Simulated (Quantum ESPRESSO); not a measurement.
# BaO, rock salt type, strained in the (001) plane: a series in biaxial strain in the plane, part 4 of 6

What law, if any, do the results for BaO, rock salt type, strained in the (001) plane follow against biaxial strain in the plane?

Quantum ESPRESSO 7.5; plane-wave DFT, PBE, PseudoDojo norm-conserving pseudopotentials.

So far. Step 2 (Relaxing cell and ions of the reference):  The last row is no step: it is a fresh SCF in the final cell with a new plane-wave basis, -0 meV from the row before. Step 3 (Relaxing cell and ions, -4 %):  The last row is no step: it is a fresh SCF in the final cell with a new plane-wave basis, +0 meV from the row before.

**6. Relaxing cell and ions, -3 %**

m1.relax.in

```
&control
  prefix = 'm1.relax'
  outdir = './out'
  pseudo_dir = './pseudo'
  nstep = 40
  forc_conv_thr = 0.001
  calculation = 'vc-relax'
/
&system
  ibrav = 0
  nat = 4
  ntyp = 2
  ecutwfc = 90
  ecutrho = 360
  occupations = 'fixed'
/
&electrons
  conv_thr = 1e-10
  mixing_beta = 0.6
  electron_maxstep = 120
/
&ions
/
&cell
  cell_dofree = 'z'
  press_conv_thr = 0.3
/
ATOMIC_SPECIES
  Ba  137.3270  Ba.dojo-sr-pbe-0.4.1-standard.upf
  O   15.9990  O.dojo-sr-pbe-0.4.1-standard.upf
CELL_PARAMETERS angstrom
  3.83474561515000 0.00000000000000 0.00000000000000
  0.00000000000000 3.83474561515000 0.00000000000000
  0.00000000000000 0.00000000000000 5.59086671700000
ATOMIC_POSITIONS crystal
  Ba  0.000000000000 0.000000000000 0.000000000000
  O   0.500000000000 0.500000000000 0.000000000000
  Ba  0.500000000000 0.500000000000 0.500000000000
  O   0.000000000000 0.000000000000 0.500000000000
K_POINTS automatic
  6 6 6 0 0 0
```

Launch:

```sh
> OMP_NUM_THREADS=1 mpirun -n 4 pw.x -nk 4 -in m1.relax.in > m1.relax.out
```

Output:

```text
[banner, memory and clock lines left out]
Program PWSCF v.7.5 starts
[...]
Message from routine setup:
[...]
number of electrons       =        32.00
     number of Kohn-Sham states=           16
     kinetic-energy cutoff     =      90.0000  Ry
     charge density cutoff     =     360.0000  Ry
[...]
number of k points=    40
[...]
Dense  grid:    63927 G-vectors     FFT dimensions: (  45,  45,  64)
[...]
Starting wfcs are   18 randomized atomic wfcs
[...]
estimated scf accuracy    <       1.61258317 Ry
[...]
estimated scf accuracy    <       3.75659941 Ry
[...]
negative rho (up, down):  3.783E-07 0.000E+00
[...]
estimated scf accuracy    <       0.01569379 Ry
[...]
estimated scf accuracy    <       0.01697036 Ry
[...]
estimated scf accuracy    <       0.00415118 Ry
[...]
estimated scf accuracy    <       0.00045728 Ry
[...]
estimated scf accuracy    <       0.00003360 Ry
[...]
estimated scf accuracy    <       0.00000173 Ry
[...]
estimated scf accuracy    <       0.00000028 Ry
[...]
estimated scf accuracy    <       0.00000016 Ry
[...]
estimated scf accuracy    <       0.00000002 Ry
[...]
estimated scf accuracy    <          6.3E-09 Ry
[...]
estimated scf accuracy    <          1.6E-10 Ry
[...]
highest occupied level (ev):     9.2064
!    total energy              =    -178.91480491 Ry
     estimated scf accuracy    <          6.5E-11 Ry
[...]
one-electron contribution =     -17.91020240 Ry
     hartree contribution      =      28.43715762 Ry
     xc contribution           =     -43.76319199 Ry
     ewald contribution        =    -145.67856814 Ry
     convergence has been achieved in  14 iterations
[...]
Total force =     0.000000     Total SCF correction =     0.000000
[...]
estimated scf accuracy    <       0.00001013 Ry
[...]
estimated scf accuracy    <       0.00000115 Ry
[...]
estimated scf accuracy    <       0.00000026 Ry
[...]
estimated scf accuracy    <          6.8E-09 Ry
[...]
estimated scf accuracy    <          9.2E-10 Ry
[...]
estimated scf accuracy    <          1.6E-10 Ry
[...]
highest occupied level (ev):     9.1481
!    total energy              =    -178.91525660 Ry
     estimated scf accuracy    <          2.3E-11 Ry
[...]
one-electron contribution =     -18.26530113 Ry
     hartree contribution      =      28.53649543 Ry
     xc contribution           =     -43.75390478 Ry
     ewald contribution        =    -145.43254612 Ry
     convergence has been achieved in   7 iterations
[...]
Total force =     0.000000     Total SCF correction =     0.000000
[...]
estimated scf accuracy    <       0.00002270 Ry
[...]
estimated scf accuracy    <       0.00000324 Ry
[...]
estimated scf accuracy    <       0.00000135 Ry
[...]
estimated scf accuracy    <          1.0E-08 Ry
[...]
estimated scf accuracy    <       0.00000003 Ry
[...]
estimated scf accuracy    <          1.5E-09 Ry
[...]
estimated scf accuracy    <          1.3E-10 Ry
[...]
estimated scf accuracy    <          3.5E-11 Ry
[...]
estimated scf accuracy    <          4.6E-12 Ry
[...]
highest occupied level (ev):     9.0618
!    total energy              =    -178.91572834 Ry
     estimated scf accuracy    <          9.4E-14 Ry
[...]
one-electron contribution =     -18.80169613 Ry
     hartree contribution      =      28.68907479 Ry
     xc contribution           =     -43.74046632 Ry
     ewald contribution        =    -145.06264068 Ry
     convergence has been achieved in  10 iterations
[...]
Total force =     0.000000     Total SCF correction =     0.000000
[...]
estimated scf accuracy    <       0.00004445 Ry
[...]
estimated scf accuracy    <       0.00000676 Ry
[...]
estimated scf accuracy    <       0.00000264 Ry
[...]
estimated scf accuracy    <       0.00000002 Ry
[...]
estimated scf accuracy    <       0.00000007 Ry
[...]
estimated scf accuracy    <          7.6E-09 Ry
[...]
estimated scf accuracy    <          3.5E-10 Ry
[...]
estimated scf accuracy    <          1.0E-10 Ry
[...]
estimated scf accuracy    <          5.5E-11 Ry
[...]
estimated scf accuracy    <          1.5E-12 Ry
[...]
highest occupied level (ev):     8.9361
!    total energy              =    -178.91601430 Ry
     estimated scf accuracy    <          3.8E-14 Ry
[...]
one-electron contribution =     -19.60674573 Ry
     hartree contribution      =      28.92323553 Ry
     xc contribution           =     -43.72146854 Ry
     ewald contribution        =    -144.51103557 Ry
     convergence has been achieved in  11 iterations
[...]
Total force =     0.000000     Total SCF correction =     0.000000
[...]
estimated scf accuracy    <       0.00000073 Ry
[...]
estimated scf accuracy    <       0.00000015 Ry
[...]
estimated scf accuracy    <       0.00000006 Ry
[...]
estimated scf accuracy    <          5.4E-10 Ry
[...]
estimated scf accuracy    <          3.5E-09 Ry
[...]
estimated scf accuracy    <          1.6E-10 Ry
[...]
estimated scf accuracy    <          2.8E-11 Ry
[...]
highest occupied level (ev):     8.9214
!    total energy              =    -178.91601788 Ry
     estimated scf accuracy    <          2.1E-13 Ry
[...]
one-electron contribution =     -19.70322445 Ry
     hartree contribution      =      28.95170144 Ry
     xc contribution           =     -43.71928272 Ry
     ewald contribution        =    -144.44521215 Ry
     convergence has been achieved in   8 iterations
[...]
Total force =     0.000000     Total SCF correction =     0.000000
[...]
number of electrons       =        32.00
     number of Kohn-Sham states=           16
     kinetic-energy cutoff     =      90.0000  Ry
     charge density cutoff     =     360.0000  Ry
[...]
number of k points=    40
[...]
Dense  grid:    65489 G-vectors     FFT dimensions: (  45,  45,  72)
[...]
Starting wfcs are   18 randomized atomic wfcs
[...]
estimated scf accuracy    <       1.43648547 Ry
[...]
estimated scf accuracy    <       2.94941381 Ry
[...]
estimated scf accuracy    <       0.01484723 Ry
[...]
estimated scf accuracy    <       0.00977781 Ry
[...]
estimated scf accuracy    <       0.00285887 Ry
[...]
estimated scf accuracy    <       0.00016332 Ry
[...]
estimated scf accuracy    <       0.00016873 Ry
[...]
estimated scf accuracy    <       0.00000786 Ry
[...]
estimated scf accuracy    <       0.00000373 Ry
[...]
estimated scf accuracy    <       0.00000248 Ry
[...]
estimated scf accuracy    <       0.00000013 Ry
[...]
estimated scf accuracy    <       0.00000002 Ry
[...]
estimated scf accuracy    <          9.2E-10 Ry
[...]
estimated scf accuracy    <          5.4E-10 Ry
[...]
estimated scf accuracy    <          1.3E-10 Ry
[...]
estimated scf accuracy    <          9.2E-12 Ry
[...]
estimated scf accuracy    <          2.3E-12 Ry
[...]
highest occupied level (ev):     8.9214
!    total energy              =    -178.91601535 Ry
     estimated scf accuracy    <          3.6E-13 Ry
[...]
one-electron contribution =     -19.70321530 Ry
     hartree contribution      =      28.95169982 Ry
     xc contribution           =     -43.71928772 Ry
     ewald contribution        =    -144.44521215 Ry
     convergence has been achieved in  18 iterations
[...]
Total force =     0.000000     Total SCF correction =     0.000000
[...]
```

Elapsed: 2.4 min, on 4 MPI ranks of Arm Neoverse V1, shared host; peak memory 0.44 GiB.

Step by step:

```tsv
step	energy less that of the first step (eV)	largest force (eV/Å)	volume (Å³)
1	0.0000	0.0000	82.22
2	-0.0061	0.0000	82.61
3	-0.0126	0.0000	83.20
4	-0.0165	0.0000	84.08
5	-0.0165	0.0000	84.18
6	-0.0165	0.0000	84.18
```

```tsv
conventional cell, symmetrised	before	after	change
a (Å)	3.835	3.835	-0.0 %
b (Å)	3.835	3.835	-0.0 %
c (Å)	5.591	5.725	+2.4 %
volume (Å³/atom)	20.55	21.05	+2.4 %
```

Final coordinates:

```xyz
4
Lattice="3.8347 0.0000 0.0000 0.0000 3.8347 0.0000 0.0000 0.0000 5.7247" Properties=species:S:1:pos:R:3 pbc="T T T"
Ba    0.0000    0.0000    0.0000
O     1.9174    1.9174    0.0000
Ba    1.9174    1.9174    2.8623
O     0.0000    0.0000    2.8623
```

 The last row is no step: it is a fresh SCF in the final cell with a new plane-wave basis, +0 meV from the row before.

Numbers from this step:

| Property | Result |
| --- | --- |
| free energy | -2434.2764 eV |
| valence top, on the run's zero | 8.921 eV |

**7. Self-consistent run, -3 %**

m1.scf.in

```
&control
  prefix = 'm1.scf'
  outdir = './out'
  pseudo_dir = './pseudo'
  calculation = 'scf'
  tprnfor = .true.
/
&system
  ibrav = 0
  nat = 4
  ntyp = 2
  ecutwfc = 72
  ecutrho = 288
  occupations = 'fixed'
  nbnd = 20
/
&electrons
  conv_thr = 1e-09
  mixing_beta = 0.6
  electron_maxstep = 120
/
ATOMIC_SPECIES
  Ba  137.3270  Ba.dojo-sr-pbe-0.4.1-standard.upf
  O   15.9990  O.dojo-sr-pbe-0.4.1-standard.upf
CELL_PARAMETERS angstrom
  3.83474561500000 0.00000000000000 0.00000000000000
  0.00000000000000 3.83474561500000 0.00000000000000
  0.00000000000000 0.00000000000000 5.72466443400000
ATOMIC_POSITIONS crystal
  Ba  0.000000000000 0.000000000000 0.000000000000
  O   0.500000000000 0.500000000000 0.000000000000
  Ba  0.500000000000 0.500000000000 0.500000000000
  O   0.000000000000 0.000000000000 0.500000000000
K_POINTS automatic
  6 6 6 0 0 0
```

Launch:

```sh
> OMP_NUM_THREADS=1 mpirun -n 4 pw.x -nk 4 -in m1.scf.in > m1.scf.out
```

Output:

```text
[banner, memory and clock lines left out]
Program PWSCF v.7.5 starts
[...]
Message from routine setup:
[...]
number of electrons       =        32.00
     number of Kohn-Sham states=           20
     kinetic-energy cutoff     =      72.0000  Ry
     charge density cutoff     =     288.0000  Ry
[...]
number of k points=    40
[...]
Dense  grid:    46971 G-vectors     FFT dimensions: (  40,  40,  60)
[...]
Starting wfcs are   18 randomized atomic wfcs +    2 random wfcs
[...]
estimated scf accuracy    <       1.49586260 Ry
[...]
estimated scf accuracy    <       3.92808398 Ry
[...]
estimated scf accuracy    <       0.04383389 Ry
[...]
estimated scf accuracy    <       0.01682611 Ry
[...]
estimated scf accuracy    <       0.00019577 Ry
[...]
estimated scf accuracy    <       0.00012944 Ry
[...]
estimated scf accuracy    <       0.00003999 Ry
[...]
estimated scf accuracy    <       0.00000181 Ry
[...]
estimated scf accuracy    <       0.00000388 Ry
[...]
estimated scf accuracy    <       0.00000101 Ry
[...]
estimated scf accuracy    <       0.00000022 Ry
[...]
estimated scf accuracy    <          7.7E-09 Ry
[...]
estimated scf accuracy    <          5.1E-09 Ry
[...]
highest occupied, lowest unoccupied level (ev):     8.9209   10.7435
!    total energy              =    -178.91468739 Ry
     estimated scf accuracy    <          1.0E-10 Ry
[...]
one-electron contribution =     -19.70150033 Ry
     hartree contribution      =      28.95026961 Ry
     xc contribution           =     -43.71824452 Ry
     ewald contribution        =    -144.44521215 Ry
     convergence has been achieved in  14 iterations
[...]
Total force =     0.000000     Total SCF correction =     0.000000
[...]
```

Wall time 23 s (4 MPI ranks); peak memory 0.37 GiB; 92 s of CPU time.

Numbers from this step:

```
free energy                          : -2434.2583 eV
conduction bottom, on the run's zero : 10.74 eV
gap by band count                    : 1.823 eV
```

**8. Complex band structure, -3 %**

m1.cbs.in

```
&inputcond
  outdir = './out'
  prefixl = 'm1.scf'
  band_file = 'm1.cbs'
  ikind = 0
  ewind = 4.0
  epsproj = 1e-05
  nz1 = 7
  energy0 = 4.5
  denergy = -0.1
/
3
  0.00000000 0.00000000 1.00000000
  0.50000000 0.00000000 1.00000000
  0.50000000 0.50000000 1.00000000
56
```

Launch:

```sh
> OMP_NUM_THREADS=1 mpirun -n 4 pwcond.x -in m1.cbs.in > m1.cbs.out
```

Output:

```text
[banner, memory and clock lines left out]
Program PWCOND v.7.5 starts
[citation notice left out]

[...]
./out/m1.scf.save/

     IMPORTANT: XC functional enforced from input :
     Exchange-correlation= PBE
                           (   1   4   3   4   0   0   0)
     Any further DFT definition will be discarded
     Please, verify this is what you really want

     Check: negative core charge=   -0.000002
     Reading collected, re-writing distributed wavefunctions

===== INPUT FILE containing the left lead =====

     GEOMETRY:

[...]
Right moving states:
   k1(2pi/a)   k2(2pi/a)   E-Ef (eV)
  -0.2205539   0.0000000  -0.9000000
  -0.2222100  -0.0000000  -0.9000000
 Left moving states:
   k1(2pi/a)   k2(2pi/a)   E-Ef (eV)
   0.2205539   0.0000000  -0.9000000
   0.2222100  -0.0000000  -0.9000000

---  E-Ef =   -1.0000000  k =    0.5000000   0.5000000
---  ie =         56  ik =          3
 Nchannels of the left tip =            2
 Right moving states:
   k1(2pi/a)   k2(2pi/a)   E-Ef (eV)
  -0.2550520   0.0000000  -1.0000000
  -0.2566866  -0.0000000  -1.0000000
 Left moving states:
   k1(2pi/a)   k2(2pi/a)   E-Ef (eV)
   0.2550520   0.0000000  -1.0000000
   0.2566866  -0.0000000  -1.0000000

[...]
```

It took 2.1 min on 4 MPI ranks; peak memory 0.23 GiB.

K across = (0, 0) in the cell's reciprocal vectors; values within 0.0025 1/Å of each other count once, columns are sorted by size at each energy, a dash where no further value was kept. Im kz of the slowest decaying states against energy, zero at the highest filled level of the SCF mesh:

```tsv
energy (eV)	decay 1 (Å⁻¹)	decay 2 (Å⁻¹)	decay 3 (Å⁻¹)
-1.00	0.66	0.947	1.39
-0.90	0.626	0.931	1.38
-0.70	0.536	0.899	1.35
-0.60	0.075	0.47	0.883
-0.40	0.143	0.195	0.85
-0.30	0.045	0.163	0.409
-0.10	0.16	0.193	0.362
0.00	0.19	0.204	0.458
0.20	0.221	0.235	0.548
0.30	0.228	0.253	0.558
0.50	0.239	0.283	0.569
0.60	0.243	0.296	0.571
0.80	0.249	0.318	0.573
0.90	0.251	0.327	0.573
1.10	0.254	0.344	0.524
1.20	0.254	0.351	0.494
1.40	0.253	0.364	0.427
1.50	0.252	0.37	0.388
1.70	0.248	0.297	0.38
1.80	0.237	0.245	0.384
2.00	0.238	0.392	0.529
2.10	0.233	0.395	0.523
2.30	0.222	0.4	0.508
2.40	0.216	0.402	0.5
2.60	0.199	0.406	0.483
2.70	0.19	0.407	0.474
2.90	0.166	0.409	0.455
3.00	0.151	0.409	0.444
3.20	0.111	0.409	0.421
3.30	0.08	0.408	0.82
3.50	0.383	0.406	0.787
3.60	0.369	0.404	0.77
3.80	0.337	0.4	0.734
3.90	0.32	0.398	0.716
4.10	0.282	0.392	0.68
4.20	0.26	0.388	0.661
4.40	0.078	0.208	0.379
4.50	0.127	0.176	0.374
```

[end of part 4 of 6]

[Logs are printed without paths, hosts, clocks, repeated set-up lines and the standing remarks that a program may print on its own settings, such as how far it seeks lower states.]

[Hosts, paths, dates, database ids (printed as entryN), source tags and the programs' standing remarks are cut or masked in the printed files.]

[Maps of the electrostatic potential energy from the unnamed code leave out the sawtooth potential of an applied field or a dipole correction, so their vacuum need not be flat; planar profiles and work functions include it.]
